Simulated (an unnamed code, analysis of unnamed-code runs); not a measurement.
# Na3CrF6 (P2_1/c): a line between two Cr sites for an added hole, part 2 of 3

Aim: the energy barrier that a trapped hole meets when it moves from one Cr atom to another one nearby in Na3CrF6 (P2_1/c). The model is a cell of 80 host atoms.

unnamed code; plane-wave PAW DFT, PBEsol+U; relaxation of all atoms of a supercell at fixed charge in a uniform background; PAW set soft_1.

So far. Step 2 (The cell without the carrier): The largest displacement from an ideal site is 0.016 Å.

## Step 3: The hole on the first site

The nearest neighbour or neighbours of the site start displaced and the site's starting moment is changed by the carrier's spin, since a carrier doesn't trap itself in the undistorted lattice.

Contents of A.relax/input.yaml:

```yaml
crystal:
  lattice:
    - [-10.88061089, 5.72153369, 7.92366829]
    - [0.07475951, -5.72153368, 7.91327245]
    - [10.88061089, 5.72153368, -7.92366828]
  atoms:
    - { symbol: Na, position: [0.149755, 0.232657, 0.640493] }
    - { symbol: Na, position: [0.150299, 0.733829, 0.140874] }
    - { symbol: Na, position: [0.649767, 0.233477, 0.14088] }
    - { symbol: Na, position: [0.650728, 0.734409, 0.641295] }
    - { symbol: Na, position: [0.407259, 0.01526, 0.665867] }
    - { symbol: Na, position: [0.407072, 0.51543, 0.16563] }
    - { symbol: Na, position: [0.906673, 0.014909, 0.165425] }
    - { symbol: Na, position: [0.906936, 0.514675, 0.66518] }
    - { symbol: Na, position: [0.348664, 0.26435, 0.356944] }
    - { symbol: Na, position: [0.349099, 0.765027, 0.857622] }
    - { symbol: Na, position: [0.848539, 0.263935, 0.856676] }
    - { symbol: Na, position: [0.849058, 0.764884, 0.357382] }
    - { symbol: Na, position: [0.092463, 0.48439, 0.33341] }
    - { symbol: Na, position: [0.092314, 0.983604, 0.832965] }
    - { symbol: Na, position: [0.592076, 0.483919, 0.832809] }
    - { symbol: Na, position: [0.592801, 0.984599, 0.333646] }
    - { symbol: Na, position: [0.249297, 0.249298, 0.499069] }
    - { symbol: Na, position: [0.249773, 0.749296, -0.000683] }
    - { symbol: Na, position: [0.749717, 0.249489, -0.000586] }
    - { symbol: Na, position: [0.749809, 0.749148, 0.499191] }
    - { symbol: Na, position: [0.24984, -0.000296, 0.749596] }
    - { symbol: Na, position: [0.24933, 0.499123, 0.248845] }
    - { symbol: Na, position: [0.749525, -0.000792, 0.248957] }
    - { symbol: Na, position: [0.749675, 0.499873, 0.749544] }
    - { symbol: Cr, position: [-0.000444, 0.249446, 0.748997], spin: 3.0 }
    - { symbol: Cr, position: [-0.000572, 0.748994, 0.248789], spin: 3.0 }
    - { symbol: Cr, position: [0.499615, 0.249647, 0.249379], spin: 3.0 }
    - { symbol: Cr, position: [0.499512, 0.74939, 0.748984], spin: 2.0 }
    - { symbol: Cr, position: [-0.000442, -0.000551, -0.000755], spin: -3.0 }
    - { symbol: Cr, position: [-0.000173, 0.499609, 0.499399], spin: -3.0 }
    - { symbol: Cr, position: [0.499467, -0.000448, 0.499321], spin: -3.0 }
    - { symbol: Cr, position: [0.499688, 0.499655, -0.000545], spin: -3.0 }
    - { symbol: F, position: [0.323896, 0.091424, 0.989453] }
    - { symbol: F, position: [0.333107, 0.599959, 0.502905] }
    - { symbol: F, position: [0.823968, 0.091399, 0.489191] }
    - { symbol: F, position: [0.823647, 0.590942, 0.989039] }
    - { symbol: F, position: [0.397328, 0.157034, 0.481198] }
    - { symbol: F, position: [0.398561, 0.658558, 0.98266] }
    - { symbol: F, position: [0.897661, 0.157252, 0.981504] }
    - { symbol: F, position: [0.898516, 0.658297, 0.482298] }
    - { symbol: F, position: [0.175206, 0.407726, 0.00892] }
    - { symbol: F, position: [0.175132, 0.906829, 0.508572] }
    - { symbol: F, position: [0.675207, 0.407158, 0.508989] }
    - { symbol: F, position: [0.66587, 0.899256, -0.004653] }
    - { symbol: F, position: [0.101342, 0.341311, 0.517029] }
    - { symbol: F, position: [0.101349, 0.841431, 0.016696] }
    - { symbol: F, position: [0.601335, 0.341435, 0.017017] }
    - { symbol: F, position: [0.601778, 0.842221, 0.517453] }
    - { symbol: F, position: [0.436447, 0.444595, 0.329531] }
    - { symbol: F, position: [0.439711, 0.934458, 0.824794] }
    - { symbol: F, position: [0.936116, 0.444054, 0.828604] }
    - { symbol: F, position: [0.936378, 0.944325, 0.328824] }
    - { symbol: F, position: [0.384343, 0.304593, 0.741104] }
    - { symbol: F, position: [0.384263, 0.804249, 0.241027] }
    - { symbol: F, position: [0.885308, 0.304812, 0.241488] }
    - { symbol: F, position: [0.883814, 0.803971, 0.740676] }
    - { symbol: F, position: [0.062907, 0.054878, 0.668923] }
    - { symbol: F, position: [0.062223, 0.553645, 0.168409] }
    - { symbol: F, position: [0.563047, 0.055353, 0.16937] }
    - { symbol: F, position: [0.559292, 0.564368, 0.673204] }
    - { symbol: F, position: [0.115287, 0.195035, 0.25776] }
    - { symbol: F, position: [0.114473, 0.694338, 0.757368] }
    - { symbol: F, position: [0.614377, 0.194713, 0.757469] }
    - { symbol: F, position: [0.614811, 0.694607, 0.257629] }
    - { symbol: F, position: [0.141732, 0.165646, 0.081784] }
    - { symbol: F, position: [0.142631, 0.66628, 0.583011] }
    - { symbol: F, position: [0.641785, 0.166171, 0.582276] }
    - { symbol: F, position: [0.642233, 0.66591, 0.082529] }
    - { symbol: F, position: [0.416382, 0.082596, 0.225088] }
    - { symbol: F, position: [0.420546, 0.591607, 0.726368] }
    - { symbol: F, position: [0.916272, 0.082514, 0.724755] }
    - { symbol: F, position: [0.916165, 0.58283, 0.225108] }
    - { symbol: F, position: [0.35708, 0.333087, 0.916146] }
    - { symbol: F, position: [0.357239, 0.832843, 0.416374] }
    - { symbol: F, position: [0.856876, 0.333031, 0.415655] }
    - { symbol: F, position: [0.857383, 0.833257, 0.916668] }
    - { symbol: F, position: [0.082903, 0.416175, 0.773153] }
    - { symbol: F, position: [0.082724, 0.91548, 0.272721] }
    - { symbol: F, position: [0.582851, 0.416659, 0.273629] }
    - { symbol: F, position: [0.578897, 0.907351, 0.772152] }
total_charge: 1
basis:
  ecutwfc: 420
  xc_grid: 2
hamiltonian:
  xc: pbesol
  hubbard:
    sites: [{ species: Cr, l: d, u_eff: 5.0 }]
    projectors: ortho-atomic
  pseudopotentials: { kind: paw, paw: { folder: soft_1 }, xc_functional: pbe }
kpoints:
  mp_grid: { grid: [1, 1, 1] }
magnetization:
  spin_polarized: true
  initial_magnetization: -1
  spin_locking: { lock_magnetization: hard }
scf:
  occupations: { method: fermi_dirac, width: 0.01 }
  max_iter: 120
  lower_state_search: "off"
output:
  forces: true
relax:
  f_tol: 0.015
  max_steps: 70
  escape_saddle: false
checkpoint:
  write: "../A.relax.run"
  compress: false
  write_wavefunctions: true
  write_every: 100000
```

Launch:

```console
dft run input.yaml --threads 8 --pin off --max-ram 17899MiB --backend cpu --events-out ev --progress --plain --runs-dir out
```

Numbers of over 12 decimals in the logs are rounded to 6 here.

The program printed:

```text
[...]
Crystal: 80 atoms, lattice volume = 992.041 Å³
Basis set: ecut = 420 eV, 19413 PW (Γ), exchange–correlation on 200×144×200 points (8 copies of the dense FFT grid, shifted against one another)
Bands: 412, of which v1, the nominal top of the filled ones, is band 332 counted from 1 (331 counted from 0)
Symmetry: 1 space group operations
[...]
k-points: 1
[...]
Starting moments: Σ|m| = 23 μB on 8 of 80 sites
[...]
SCF iter   1: F=—  HF=-100767.240196 eV  |F-HF|=—  |Δ(HF+E_count)|=         —  Δρ=9.94e-2 (↑9.85e-2 ↓9.94e-2)  dr2=2.88e2  dr2_m=4.29e0  M=-1.000 μB ∫|m|=31.096 μB  β_m=0.30  ethr=3.10e-3  ⟨swp⟩=6.0  Hψ=2772  notcnv=0  defer=65
[...]
SCF iter  72: F=-100703.822922 eV  HF=-100703.822922 eV  |F-HF|=4.22e-7  |Δ(HF+E_count)|=   1.21e-6  Δρ=5.79e-6 (↑5.79e-6 ↓8.76e-7)  dr2=5.70e-7  dr2_m=7.40e-8  M=-1.000 μB ∫|m|=24.965 μB  ethr=8.48e-10  ⟨swp⟩=2.0  Hψ=2274  notcnv=0
SCF 1 converged in 72 iterations: F = -100703.822922 eV  dr2 = 5.70e-7
[...]
relax step   1: F+E_penalty+E_count = -100703.82292175 eV  Δ(F+E_penalty+E_count) = +0.000e0 eV  max|allowed force component| = 5.740e-1 eV/Å  Δτ_max = 0.0000 Å  (72 SCF iters, dr2 threshold 5.63e-6 eV, accepted)
[...]
relax step   2: F+E_penalty+E_count = -100704.00333284 eV  Δ(F+E_penalty+E_count) = -1.804e-1 eV  max|allowed force component| = 1.782e-1 eV/Å  Δτ_max = 0.0504 Å  (18 SCF iters, dr2 threshold 2.06e-5 eV, accepted)
relax step   3: F+E_penalty+E_count = -100704.08118906 eV  Δ(F+E_penalty+E_count) = -7.786e-2 eV  max|allowed force component| = 2.155e-1 eV/Å  Δτ_max = 0.0676 Å  (22 SCF iters, dr2 threshold 1.98e-6 eV, accepted)
relax step   4: F+E_penalty+E_count = -100703.84453434 eV  Δ(F+E_penalty+E_count) = +2.367e-1 eV  max|allowed force component| = 4.062e-1 eV/Å  Δτ_max = 0.2000 Å  (19 SCF iters, dr2 threshold 4.47e-6 eV, rejected (line search))
relax step   5: F+E_penalty+E_count = -100704.11556822 eV  Δ(F+E_penalty+E_count) = -3.438e-2 eV  max|allowed force component| = 1.203e-1 eV/Å  Δτ_max = 0.0498 Å  (20 SCF iters, accepted)
relax step   6: F+E_penalty+E_count = -100704.12102272 eV  Δ(F+E_penalty+E_count) = -5.455e-3 eV  max|allowed force component| = 2.765e-2 eV/Å  Δτ_max = 0.0207 Å  (8 SCF iters, dr2 threshold 4.51e-6 eV, accepted)
relax step   7: F+E_penalty+E_count = -100704.12363508 eV  Δ(F+E_penalty+E_count) = -2.612e-3 eV  max|allowed force component| = 3.345e-2 eV/Å  Δτ_max = 0.0134 Å  (15 SCF iters, accepted)
relax step   8: F+E_penalty+E_count = -100704.12562081 eV  Δ(F+E_penalty+E_count) = -1.986e-3 eV  max|allowed force component| = 2.720e-2 eV/Å  Δτ_max = 0.0259 Å  (16 SCF iters, accepted)
relax step   9: F+E_penalty+E_count = -100704.12607544 eV  Δ(F+E_penalty+E_count) = -4.546e-4 eV  max|allowed force component| = 1.346e-2 eV/Å  Δτ_max = 0.0084 Å  (7 SCF iters, dr2 threshold 4.89e-7 eV, accepted)
[...]
SCF iter   8: F=-100704.126080 eV  HF=-100704.126080 eV  |F-HF|=4.15e-8  |Δ(HF+E_count)|=   4.00e-7  Δρ=2.26e-6 (↑2.26e-6 ↓1.87e-6)  dr2=7.97e-8  dr2_m=4.98e-9  M=-1.000 μB ∫|m|=24.870 μB  ethr=1.06e-11  ⟨swp⟩=4.0  Hψ=2512  notcnv=0
SCF 10 converged in 8 iterations: F = -100704.126080 eV  dr2 = 7.97e-8
relax step  10: F+E_penalty+E_count = -100704.12607981 eV  Δ(F+E_penalty+E_count) = -4.369e-6 eV  max|allowed force component| = 1.205e-2 eV/Å  Δτ_max = 0.0000 Å  (8 SCF iters, accepted)
NSCF: frozen V_eff on 1 k-points
[...]
SCF converged after 8 iterations
[...]
Magnetization: -1.0000 μB (331.0000 up, 332.0000 down)
Absolute magnetization: 24.9560 μB (∫|ρ↑−ρ↓|, with the PAW one-centre terms)
[...]
Per-site moments (μB) at R_I (Å): [(0.000101086, 0.939511), (9.750509381324081e-5, 0.938871), (-1.9664081938291137e-5, 0.930300), [... 77 left out ...]
Free energy (F): -100704.126080 eV
[...]
Internal energy: -100704.126080 eV  (E = F + TS)
E sigma→0 (E₀):  -100704.126080 eV
Fermi energy:    2.717452 (↑ 2.717203, ↓ 3.572683) eV
[...]
--- Forces (eV/Å), atoms counted from 1 ---
  atom   1  Na     0.00018653    -0.00022242    -0.00168961
  atom   2  Na    -0.00060161    -0.00190399    -0.00066486
  [... 1 atom left out ...]
  atom   4  Na    -0.00198962     0.00040256     0.00196927
  [... 4 atoms left out ...]
  atom   9  Na    -0.00205416    -0.00098376     0.00327541
  [... 17 atoms left out ...]
  atom  27  Cr     0.00018649     0.00003195    -0.00001260
  atom  28  Cr    -0.00024521    -0.00008573     0.00047899
  [... 5 atoms left out ...]
  atom  34  F     -0.00472337    -0.00270130    -0.00277543
  [... 8 atoms left out ...]
  atom  43  F     -0.00299943    -0.00209925    -0.00028690
  [... 5 atoms left out ...]
  atom  49  F      0.00502771     0.00156115    -0.00153918
  [... 10 atoms left out ...]
  atom  60  F     -0.00832437     0.00892254    -0.00259987
  [... 8 atoms left out ...]
  atom  69  F      0.00046497    -0.00076312    -0.00122545
  [... 10 atoms left out ...]
  atom  80  F     -0.00253531    -0.00212516     0.01174699
  max |Σ_I F_I| component: 1.51e-5 eV/Å
--- Band table (eV) ---
[...]
Occupation matrices written to <dir>
--- Relaxed structure (10 steps of the walk, 9 accepted, 0 SCFs on fresh bases) ---
  F+E_penalty+E_count = -100704.12607981 eV   max|allowed force component| = 1.205e-2 eV/Å
  atoms:
    - { symbol: Na, position: [0.146842, 0.231755, 0.637871] }
    - { symbol: Na, position: [0.151105, 0.731515, 0.138317] }
    [... 1 atom left out ...]
    - { symbol: Na, position: [0.657333, 0.730004, 0.636569] }
    [... 4 atoms left out ...]
    - { symbol: Na, position: [0.343518, 0.237414, 0.338666] }
    [... 17 atoms left out ...]
    - { symbol: Cr, position: [0.499598, 0.249448, 0.249208] }
    - { symbol: Cr, position: [0.499589, 0.749453, 0.749202] }
    [... 5 atoms left out ...]
    - { symbol: F, position: [0.329455, 0.597289, 0.502782] }
    [... 8 atoms left out ...]
    - { symbol: F, position: [0.674168, 0.400289, 0.507226] }
    [... 5 atoms left out ...]
    - { symbol: F, position: [0.436691, 0.438212, 0.336404] }
    [... 10 atoms left out ...]
    - { symbol: F, position: [0.556402, 0.555707, 0.669921] }
    [... 8 atoms left out ...]
    - { symbol: F, position: [0.414991, 0.069273, 0.214098] }
    [... 10 atoms left out ...]
    - { symbol: F, position: [0.577499, 0.899803, 0.764997] }
```

Run time: 3.9 min. Hardware: 8 threads of Arm Neoverse V2, shared host; peak memory 2.8 GiB.

Step by step:

```csv
step,energy less that of the first step (eV),largest force component (eV/Å)
1,0.0000,0.5740
2,-0.1804,0.1782
3,-0.2583,0.2155
4,-0.0216,0.4062
5,-0.2926,0.1203
6,-0.2981,0.0277
7,-0.3007,0.0335
8,-0.3027,0.0272
9,-0.3032,0.0135
10,-0.3032,0.0120
```

Relaxation step 4 was tried and not accepted.

The atoms that moved most (Å):

```csv
atom,dx,dy,dz,length
Na3,0.143,-0.018,0.119,0.187
Na9,-0.145,0.020,-0.109,0.182
F49,0.072,0.077,-0.103,0.147
Na10,0.125,-0.040,-0.060,0.144
F59,-0.074,-0.076,0.096,0.143
Na4,-0.124,0.036,0.055,0.140
Na15,0.013,0.092,-0.096,0.133
Na5,-0.015,-0.093,0.094,0.133
```

The moves above count from the input, in which the site's nearest neighbours were already displaced; the distances below compare with the cell without the carrier.

Distances from Cr28 without and with the hole:

```csv
atom,without (Å),with (Å)
F44,1.93,1.83
F34,1.93,1.83
F70,1.93,1.84
F80,1.93,1.84
F50,1.92,1.84
F60,1.92,1.84
```

The largest changes of the moments are -0.73 μB on Cr28, -0.02 μB on F34 and -0.02 μB on F44. The largest part sits on the chosen site.

## Step 4: The hole on the second site

The same start is made on the second site, to get the end of the hop.

Contents of B.relax/input.yaml:

```yaml
crystal:
  lattice:
    - [-10.88061089, 5.72153369, 7.92366829]
    - [0.07475951, -5.72153368, 7.91327245]
    - [10.88061089, 5.72153368, -7.92366828]
  atoms:
    - { symbol: Na, position: [0.149755, 0.232657, 0.640493] }
    - { symbol: Na, position: [0.150299, 0.733829, 0.140874] }
[... 1 atom line left out ...]
    - { symbol: Na, position: [0.650728, 0.734409, 0.641295] }
[... 4 atom lines left out ...]
    - { symbol: Na, position: [0.348664, 0.26435, 0.356944] }
[... 24 atom lines left out ...]
    - { symbol: F, position: [0.323955, 0.591807, 0.489398] }
[... 8 atom lines left out ...]
    - { symbol: F, position: [0.666055, 0.399005, 0.495482] }
[... 5 atom lines left out ...]
    - { symbol: F, position: [0.439684, 0.43434, 0.325302] }
[... 10 atom lines left out ...]
    - { symbol: F, position: [0.562528, 0.554113, 0.668975] }
[... 19 atom lines left out ...]
    - { symbol: F, position: [0.583286, 0.916007, 0.773448] }
total_charge: 1
basis:
  ecutwfc: 420
  xc_grid: 2
hamiltonian:
  xc: pbesol
  hubbard:
    sites: [{ species: Cr, l: d, u_eff: 5.0 }]
    projectors: ortho-atomic
  pseudopotentials: { kind: paw, paw: { folder: soft_1 }, xc_functional: pbe }
kpoints:
  mp_grid: { grid: [1, 1, 1] }
magnetization:
  spin_polarized: true
  initial_magnetization: -1
  spin_locking: { lock_magnetization: hard }
scf:
  occupations: { method: fermi_dirac, width: 0.01 }
  max_iter: 120
  lower_state_search: "off"
output:
  forces: true
relax:
  f_tol: 0.015
  max_steps: 70
  escape_saddle: false
checkpoint:
  write: "../B.relax.run"
  compress: false
  write_wavefunctions: true
  write_every: 100000
```

The program printed:

```text
[...]
Crystal: 80 atoms, lattice volume = 992.041 Å³
Basis set: ecut = 420 eV, 19413 PW (Γ), exchange–correlation on 200×144×200 points (8 copies of the dense FFT grid, shifted against one another)
Bands: 412, of which v1, the nominal top of the filled ones, is band 332 counted from 1 (331 counted from 0)
Symmetry: 1 space group operations
[...]
k-points: 1
[...]
Starting moments: Σ|m| = 23 μB on 8 of 80 sites
[...]
SCF iter   1: F=—  HF=-100767.229997 eV  |F-HF|=—  |Δ(HF+E_count)|=         —  Δρ=9.94e-2 (↑9.85e-2 ↓9.94e-2)  dr2=2.88e2  dr2_m=4.28e0  M=-1.000 μB ∫|m|=31.092 μB  β_m=0.30  ethr=3.10e-3  ⟨swp⟩=6.0  Hψ=2770  notcnv=0  defer=64
[...]
F+E_penalty+E_count = -100704.12607166 eV   max|allowed force component| = 7.960e-3 eV/Å
  atoms:
    - { symbol: Na, position: [0.151260, 0.231646, 0.638315] }
    - { symbol: Na, position: [0.146886, 0.731913, 0.137937] }
    [... 1 atom left out ...]
    - { symbol: Na, position: [0.655533, 0.761569, 0.659783] }
[...]
- { symbol: Na, position: [0.341729, 0.268934, 0.361800] }
[...]
- { symbol: Cr, position: [0.499596, 0.249430, 0.249208] }
    - { symbol: Cr, position: [0.499593, 0.749456, 0.749214] }
[...]
- { symbol: F, position: [0.325082, 0.598927, 0.491292] }
[...]
- { symbol: F, position: [0.669718, 0.401175, 0.495504] }
    [... 5 atoms left out ...]
    - { symbol: F, position: [0.442936, 0.443540, 0.328834] }
    [... 10 atoms left out ...]
    - { symbol: F, position: [0.562525, 0.560776, 0.661998] }
    [... 8 atoms left out ...]
    - { symbol: F, position: [0.421534, 0.099000, 0.233242] }
    [... 10 atoms left out ...]
    - { symbol: F, position: [0.584331, 0.929865, 0.784608] }
[key lines of the parts left out:]
SCF converged after 15 iterations
Magnetization: -1.0000 μB (331.0000 up, 332.0000 down)
Free energy (F): -100704.126072 eV
Fermi energy:    2.717034 (↑ 2.716850, ↓ 3.572015) eV
```

Run time: 4.2 min. Hardware: 8 threads; peak memory 2.8 GiB; 32 min of CPU time.

Distances from Cr27 without and with the hole:

```csv
atom,without (Å),with (Å)
F43,1.93,1.83
F33,1.93,1.83
F79,1.93,1.84
F69,1.93,1.84
F59,1.92,1.85
F49,1.92,1.85
```

The largest changes of the moments are -0.73 μB on Cr27, -0.02 μB on F43 and -0.02 μB on F33. The largest part sits on the chosen site.

(Part 2 of 3 ends here.)

[Logs are printed without paths, hosts, clocks, repeated set-up lines and the standing remarks that a program may print on its own settings, such as how far it seeks lower states.]

[Hosts, paths, dates, database ids (printed as entryN), source tags and the programs' standing remarks are cut or masked in the printed files.]
